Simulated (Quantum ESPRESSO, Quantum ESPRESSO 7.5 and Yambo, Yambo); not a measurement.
**WS2 (2H monolayer): G0W0 on several meshes in Yambo**

Aim: the GW shift of WS2 (2H monolayer) against the k mesh.

Calculated with Quantum ESPRESSO 7.5 and Yambo 5.3.0; PBE and many-body steps on it, plane waves.

**1. The starting structure**

The cell holds 3 atoms: 1 W and 2 S. Cell: a = 3.187 Å, b = 3.187 Å, c = 16.000 Å, α = 90.0°, β = 90.0°, γ = 120.0°. Vacuum lies along c.

The structure was relaxed with PBE. The runs that relaxed it are not among those shown. Spin-orbit coupling is left out unless a step names it.

**2. Empty states on the mesh, 9×9×1 mesh, 200 bands**

This step: Quantum ESPRESSO 7.5; DFT, PBE, plane waves, norm-conserving pseudopotentials.

The sums over transitions need many empty states on a uniform mesh; this step solves for them.

pw.in reads:

```
&control
  calculation = 'nscf'
  prefix = 'x'
  outdir = 'o'
  pseudo_dir = 'pseudo'
/
&system
  ibrav = 0
  nat = 3
  ntyp = 2
  ecutwfc = 62.0
  nbnd = 200
  force_symmorphic = .true.
/
&electrons
  conv_thr = 1e-9
  electron_maxstep = 80
  diago_full_acc = .true.
  diago_thr_init = 5e-6
/
ATOMIC_SPECIES
  W 183.84 W.upf
  S 32.06 S.upf
CELL_PARAMETERS angstrom
  3.1870569639 0.0000000000 0.0000000000
  -1.5935284820 2.7600722941 0.0000000000
  0.0000000000 0.0000000000 16.0000000000
ATOMIC_POSITIONS crystal
  W 0.3333333333 0.6666666667 0.5000000000
  S 0.6666666667 0.3333333333 0.5982117567
  S 0.6666666667 0.3333333333 0.4017882433
K_POINTS automatic
  9 9 1 0 0 0
```

On the command line:

```console
$ OMP_NUM_THREADS=1 mpirun -n 4 pw.x -nk 4 -in pw.in > pw.out
```

Output:

```text
Program PWSCF v.7.5 starts

     This program is part of the open-source Quantum ESPRESSO suite
     for quantum simulation of materials; please cite
         "P. Giannozzi et al., J. Phys.:Condens. Matter 21 395502 (2009);
         "P. Giannozzi et al., J. Phys.:Condens. Matter 29 465901 (2017);
         "P. Giannozzi et al., J. Chem. Phys. 152 154105 (2020);
     in publications or presentations arising from this work. More details at

     Atomic positions and unit cell read from directory:
     o/x.save/

     Message from routine setup:
[...]
k = 0.0000 0.2566 0.0000 (  7883 PWs)   bands (ev):

[...]
[... 13 further rows ...]
    66.6827  66.8960  66.9301  67.4412  67.6705  67.7183  67.8864  68.2864
    68.3679  68.5630  68.8763  68.9479  69.4085  69.5082  69.8251  69.8878

          k = 0.0000 0.3849 0.0000 (  7849 PWs)   bands (ev):

     [... further k-points ...]

     highest occupied, lowest unoccupied level (ev):     0.6473    2.4581

     XML data file, pseudopotentials, collected wavefunctions

=------------------------------------------------------------------------------=
   JOB DONE.
=------------------------------------------------------------------------------=
```

It took 51 s on 4 MPI ranks of Arm Neoverse V2, shared host; peak memory 0.77 GiB.

Numbers from this step:

| Quantity | Value |
| --- | --- |
| gap | 1.811 eV |
| k of the valence top | 0.3333, 0.3333, 0 |
| k of the conduction bottom | 0.3333, 0.3333, 0 |
| least direct gap | 1.811 eV |
| k points computed | 12 |
| lowest point of the top converged band, above the valence top | 67.0844 eV |

On this mesh the gap is 1.811 eV.

The density comes from a self-consistent run that is not shown.

**3. Conversion and set-up**

This step: Yambo 5.3.0; conversion and set-up on PBE, plane waves, norm-conserving pseudopotentials.

The states are converted to the many-body program's format and the q mesh is built.

On the command line:

```console
$ (cd o/x.save; p2y > p2y.log; mv SAVE ../..); yambo > setup.log
```

Output:

```text
 Yambo, version 5.3.0

 [02] CORE Variables Setup
 =========================

  [02.01] Unit cells
  ==================

  Cell kind             :  HCP
  Atoms in the cell     :  W  S
  number of W  atoms    :  1
  number of S  atoms    :  2

  List of atomic masses
  Mass of W     :  183.8400
  Mass of S     :  32.06000

  List of atomic coordinates    : [cc]
  W1       : -0.36412E-09   3.4772       15.118      order 1
  S1       :   3.01133   1.73859  18.08730  order 2
  S2       :   3.01133   1.73859  12.14832  order 3

[...]
K/Q-points units:
 rlu = crystal or reduced units; cc = cartesian coordinates; iku = interal k-units

 Q [ 1]         [rlu]:  0.000000  0.000000  0.000000
 Q [ 2]         [rlu]: -0.63764E-17  0.11111       0.0000
 Q [ 3]         [rlu]: -0.12753E-16  0.22222       0.0000
[...]
Q [ 8]         [rlu]:  0.111111  0.333333  0.000000
 Q [ 9]         [rlu]:  0.111111  0.444444  0.000000
 Q [10]         [rlu]:  0.222222  0.222222  0.000000
 Q [11]         [rlu]:  0.222222  0.333333  0.000000
 Q [12]         [rlu]:  0.333333  0.333333  0.000000

  [03.01] X indexes
  =================

   [03.01.01] Sigma indexes
   ========================

 [06] Game Over & Game summary
```

**4. 9×9×1**

G0W0 replaces the xc potential by the self-energy, built once from these orbitals. Only a window of levels is corrected, while the sums run over the empty bands that the input names.

This step: G0W0 on PBE, plane waves, norm-conserving pseudopotentials.

gw2.in reads:

```
HF_and_locXC
gw0
dyson
ppa
em1d
rim_cut
rim_w
RandQpts= 3000000
RandGvec= 100 RL
CUTGeo= "slab z"
RandGvecW= 9 RL
EXXRLvcs= 62 Ry
VXCRLvcs= 248 Ry
Chimod= "HARTREE"
% BndsRnXp
 1 | 99 |
%
NGsBlkXp= 9.5 Ry
% LongDrXp
 1 | 1 | 0 |
%
% GbndRnge
 1 | 99 |
%
DysSolver= "n"
ExtendOut
PPAPntXp= 27.21138 eV
% QPkrange
 12 | 12 | 12 | 15 |
 1 | 1 | 12 | 15 |
%
```

On the command line:

```console
$ OMP_NUM_THREADS=1 mpirun -n 4 yambo -F gw2.in -J gw2 -C gw2 > gw2.log
```

Output:

```text
 Yambo, version 5.3.0

 [02] CORE Variables Setup
 =========================

  [... cell, symmetries and grids as in the set-up ...]

  [02.05] Energies & Occupations
  ==============================

  [X] === General ===
  [X] Electronic Temperature                        :  0.000000  0.000000 [eV K]
  [X] Bosonic    Temperature                        :  0.000000  0.000000 [eV K]
  [X] Finite Temperature mode                       : no
  [X] El. density                                   :  0.18473E+24 [cm-3]
  [X] Fermi Level                                   :  0.647322 [eV]

  [X] === Gaps and Widths ===
  [X] Conduction Band Min                           :  1.810782 [eV]
  [X] Valence Band Max                              :  0.000000 [eV]
  [X] Filled Bands                                  :  13
  [X] Empty Bands                                   :   14  200
  [X] Direct Gap                                    :  1.810782 [eV]
  [X] Direct Gap localized at k                     :  12
  [X] Indirect Gap                                  :  1.810782 [eV]
  [X] Indirect Gap between kpts                     :  12  12
  [X] Last valence band width                       :  1.187659 [eV]
  [X] 1st conduction band width                     :  1.059072 [eV]

 [03] Transferred momenta grid and indexing
 ==========================================

 IBZ Q-points                                      :  12
 BZ  Q-points                                      :   81

 K/Q-points units:
 rlu = crystal or reduced units; cc = cartesian coordinates; iku = interal k-units

 Q [ 1]         [rlu]:  0.000000  0.000000  0.000000
 Q [ 2]         [rlu]: -0.63764E-17  0.11111       0.0000
 Q [ 3]         [rlu]: -0.12753E-16  0.22222       0.0000
 Q [ 4]         [rlu]: -0.19129E-16  0.33333       0.0000
 Q [ 5]         [rlu]: -0.25505E-16  0.44444       0.0000
 Q [ 6]         [rlu]:  0.111111  0.111111  0.000000
 Q [ 7]         [rlu]:  0.111111  0.222222  0.000000
 Q [ 8]         [rlu]:  0.111111  0.333333  0.000000
 Q [ 9]         [rlu]:  0.111111  0.444444  0.000000
 Q [10]         [rlu]:  0.222222  0.222222  0.000000
 Q [11]         [rlu]:  0.222222  0.333333  0.000000
 Q [12]         [rlu]:  0.333333  0.333333  0.000000

 [04] Coloumb potential Random Integration (RIM)
 ===============================================

 Performing RIM of v_slab

  [04.01] RIM initialization
  ==========================

  * Diagonal components only detected *

  8 x (sBL volume)        :  0.025794 [a.u.]
  sBZ random points       :  3000000
  Points outside the sBZ  :  24001124
  RL volume               :  0.261164 [a.u.]
  Integrated volume       :  0.261151 [a.u.]

  [04.02] RIM integrals
  =====================

  Gamma point sphere radius             :  0.031428 [a.u.]
  Points outside the sphere             :  2398760
  [Int_sBZ(q=0) 1/q^2]*(Vol_sBZ)^(-1/3) =:  7.374923
                                 should be <:  7.795600

  Summary of Coulomb integrals for non-metallic bands |Q|[au] RIM/Bare

  Q [1] 0.100000E-4 0.946037 * Q [2] 0.133850 0.949329
  Q [6] 0.231835 1.008287 * Q [3] 0.267700 1.013161
  Q [7] 0.354134 1.014171 * Q [4] 0.401550 1.012730
  Q [10] 0.463670 1.010442 * Q [8] 0.482603 1.009843
  Q [5] 0.535400 1.008294 * Q [11] 0.583438 1.007045
  Q [9] 0.613377 1.006430 * Q [12] 0.695504 1.005001
  Non-periodic chartesian directions : none
  Optical renormalization            :  30.23562 [au]
  Polarizability dimension           : length

 [05] Coloumb potential CutOffslab
 =================================

 Cut directionsZ
 Slab Cutoff:Z
 Symmetry test passed : yes

 [06] Dipoles
 ============

  [06.01] Setup: observables and procedures
  =========================================

  [WARNING] [x,Vnl] slows the Dipoles computation. To neglect it rename the ns.kb_pp file

 [07] Dynamic Dielectric Matrix (PPA)
 ====================================

 [WR./gw2//ndb.pp]---------------------------------------------------------------
[...]
<13|nlXC|13> = -15.29485  0.11381E-16 <13|lXC|13> = -14.44371  0.47204E-16
 <14|nlXC|14> = -10.50548 -0.65129E-18 <14|lXC|14> = -15.14410 -0.47204E-16
 <15|nlXC|15> = -10.50548 -0.15604E-17 <15|lXC|15> = -15.14411 -0.37763E-15

  Corrections @ K [12] :  [eV]
 <12|nlXC|12> = -17.31797  0.34140E-18 <12|lXC|12> = -14.09709  0.47204E-16
 <13|nlXC|13> = -15.61130 -0.94840E-17 <13|lXC|13> = -15.21879  0.94408E-16
 <14|nlXC|14> = -12.09068  0.12898E-17 <14|lXC|14> = -16.30568 -0.23629E-31
 <15|nlXC|15> = -9.213368  0.21319E-18 <15|lXC|15> = -14.23285  0.94408E-16

  [08.01] Hartree-Fock occupations report
  =======================================

  [Hartree-Fock] === General ===
  [Hartree-Fock] Electronic Temperature             :  0.000000  0.000000 [eV K]
  [Hartree-Fock] Bosonic    Temperature             :  0.000000  0.000000 [eV K]
  [Hartree-Fock] Finite Temperature mode            : no
  [Hartree-Fock] El. density                        :  0.18473E+24 [cm-3]
  [Hartree-Fock] Fermi Level                        :  0.647322 [eV]

  [Hartree-Fock] === Gaps and Widths ===
  [Hartree-Fock] Conduction Band Min                :  2.095960 [eV]
  [Hartree-Fock] Valence Band Max                   : -0.156652 [eV]
  [Hartree-Fock] Filled Bands                       :  13
  [Hartree-Fock] Empty Bands                        :   14  200
  [Hartree-Fock] Direct Gap                         :  2.707390 [eV]
  [Hartree-Fock] Direct Gap localized at k          :  11
  [Hartree-Fock] Indirect Gap                       :  2.252612 [eV]
  [Hartree-Fock] Indirect Gap between kpts          :   2   7
  [Hartree-Fock] Last valence band width            :  1.031007 [eV]
  [Hartree-Fock] 1st conduction band width          :  5.412517 [eV]

 [09] Dyson equation: Newton solver
 ==================================

  [09.01] RIM-W interpolation
  ===========================

  [WARNING] RIM-W works only for 2D semiconductors with slab cutoff
  Found compatible q grid: 2D
  q_min[ 1 ]:  0.11111      0.12925E-11   0.0000     [rlu]
   0.111111  0.055556  0.000000 [iku]
  q_min[ 2 ]:  0.63764E-17  0.11111       0.0000     [rlu]
   0.63764E-17  0.11111       0.0000     [iku]
  G-vectors :   9
  G-vectors loaded:   63
  Number of interpolated frequencies:  2

  Evaluating coefficients q = 0
  Evaluating coefficients q = 0

  [09.02] RIM-W integrals
  =======================

  8 x (sBL volume)        :  0.025794 [a.u.]
  sBZ random points       :  3000000
  Points outside the sBZ  :  24001124
  RL volume               :  0.261164 [a.u.]
  Integrated volume       :  0.261151 [a.u.]

  [09.03] RIM integrals
  =====================

  Comparison between head Wc = W - v averages: < Wc > [au] RIM-W/RIM

   < -Wc [Q = 1] > 0.278168E-1 0.392617E-4 * < -Wc [Q = 2] > 0.005188 0.005069
   < -Wc [Q = 3] > 0.001077 0.001061 * < -Wc [Q = 4] > 0.389852E-3 0.386466E-3
   < -Wc [Q = 5] > 0.183611E-3 0.182589E-3 * < -Wc [Q = 6] > 0.001524 0.001497
   < -Wc [Q = 7] > 0.537439E-3 0.532092E-3 * < -Wc [Q = 8] > 0.242114E-3 0.240673E-3
   < -Wc [Q = 9] > 0.127470E-3 0.126946E-3 * < -Wc [Q = 10] > 0.269327E-3 0.267705E-3
   < -Wc [Q = 11] > 0.146557E-3 0.145976E-3 * < -Wc [Q = 12] > 0.905772E-4 0.903212E-4

  Comparison between head Wc = W - v averages: < Wc > [au] RIM-W/RIM

   < -Wc [G = 1,G`=0] > 0.278168E-1 0.392617E-4 * < -Wc [G = 2,G`=0] >-0.001383 0.000000
   < -Wc [G = 3,G`=0] >-0.001383 0.000000 * < -Wc [G = 4,G`=0] >-0.593621E-6  0.00000
   < -Wc [G = 5,G`=0] >-0.593621E-6  0.00000 * < -Wc [G = 6,G`=0] > 0.100028E-3  0.00000
   < -Wc [G = 7,G`=0] > 0.100028E-3  0.00000 * < -Wc [G = 8,G`=0] >-0.142937E-4  0.00000
   < -Wc [G = 9,G`=0] >-0.142937E-4  0.00000

 [10] G0W0 (W PPA)
 =================

 [  GW  ] Bands range     :    1   99
 [GW/PPA] G damping       :  0.100000 [eV]

 QP @ state[ 1 ] K range:  1  1
 QP @ state[ 1 ] b range:  12  15
 QP @ state[ 2 ] K range:  12  12
 QP @ state[ 2 ] b range:  12  15

  Sc/G bands                                       :    1   99
  Sc/G damping                                     :  0.100000 ev
  Sc bands terminator                              : no
  Sx RL components                                 :   7845

  QP @ state[ 1 ] K range                          :  1  1
  QP @ state[ 1 ] b range                          :  12  15
  QP @ state[ 2 ] K range                          :  12  12
  QP @ state[ 2 ] b range                          :  12  15
  GF energies kind                                 : Perdew, Burke & Ernzerhof(X)+Perdew, Burke & Ernzerhof(C)
  GF WF`s kind                                     : Perdew, Burke & Ernzerhof(X)+Perdew, Burke & Ernzerhof(C)
  Xs energies kind                                 : Perdew, Burke & Ernzerhof(X)+Perdew, Burke & Ernzerhof(C)
  Xs WF`s kind                                     : Perdew, Burke & Ernzerhof(X)+Perdew, Burke & Ernzerhof(C)

 [14] Game Over & Game summary
```

This step gave:

```yaml
g0w0_gap_on_the_points_computed: 2.865 eV
starting_gap_on_the_mesh: 1.811 eV
k_of_the_valence_top: 0.3333, 0.3333, 0
k_of_the_conduction_bottom: 0.3333, 0.3333, 0
least_direct_g0w0_gap_on_the_computed_points: 2.865 eV
z_at_the_valence_top: 0.7676
z_at_the_conduction_bottom: 0.7673
```

The gap on the mesh goes from 1.81 eV to 2.87 eV, a correction of +1.05 eV.

**5. Empty states on the mesh, 6×6×1 mesh, 99 bands**

This step: Quantum ESPRESSO 7.5; DFT, PBE, plane waves, norm-conserving pseudopotentials.

Edit pw.in of step 2 so:

```diff
@@ -11,3 +11,3 @@
   ecutwfc = 62.0
-  nbnd = 200
+  nbnd = 99
   force_symmorphic = .true.
@@ -32,2 +32,2 @@
 K_POINTS automatic
-  9 9 1 0 0 0
+  6 6 1 0 0 0
```

On the command line:

```console
$ OMP_NUM_THREADS=1 mpirun -n 4 pw.x -nk 4 -in pw.in > pw.out
```

Output:

```text
[banner, memory and clock lines left out]
Program PWSCF v.7.5 starts

     Atomic positions and unit cell read from directory:
     o/x.save/

     Message from routine setup:
     using ibrav=0 with symmetry is DISCOURAGED, use correct ibrav instead

     G-vector sticks info

     bravais-lattice index     =            0
     lattice parameter (alat)  =       6.0227  a.u.
     unit-cell volume          =     949.7884 (a.u.)^3
     number of atoms/cell      =            3
     number of atomic types    =            2
     number of electrons       =        26.00
[...]
37.9349  38.0332  38.8467

          k = 0.0000 0.1925 0.0000 (  7875 PWs)   bands (ev):

[...]
38.9427  39.3580  39.5116

          k = 0.0000 0.3849 0.0000 (  7849 PWs)   bands (ev):

[...]
35.4830  35.6873  36.2715  36.5802  36.5982  36.6292  37.5116  37.8187
    38.2043  38.5283  38.6094  39.2866  39.5229  40.1952  40.3133  40.4609
    40.7178  41.2156  41.2836

          k = 0.0000-0.5774 0.0000 (  7782 PWs)   bands (ev):

     [... further k-points ...]

     highest occupied, lowest unoccupied level (ev):     0.6473    2.4581

     XML data file, pseudopotentials, collected wavefunctions
```

Run time: 13 s. Hardware: 4 MPI ranks; peak memory 0.52 GiB; 53 s of CPU time.

Numbers from this step:

```
gap                                                           : 1.811 eV
k of the valence top                                          : 0.3333, 0.3333, 0
k of the conduction bottom                                    : 0.3333, 0.3333, 0
least direct gap                                              : 1.811 eV
k points computed                                             : 7
lowest point of the top converged band, above the valence top : 38.20 eV
```

On this mesh the gap is 1.811 eV.

(Part 1 of 2 ends here.)

[Paths, hosts, dates, memory and timing lines, banners, echoed tables and standing remarks are left out of the program output.]

[Logs are printed without paths, hosts, clocks, repeated set-up lines and the standing remarks that a program may print on its own settings, such as how far it seeks lower states.]

[Runs of the session that timed out or met a known fault of the program may be left out.]

[Hosts, paths, dates, database ids (printed as entryN), source tags and the programs' standing remarks are cut or masked in the printed files.]
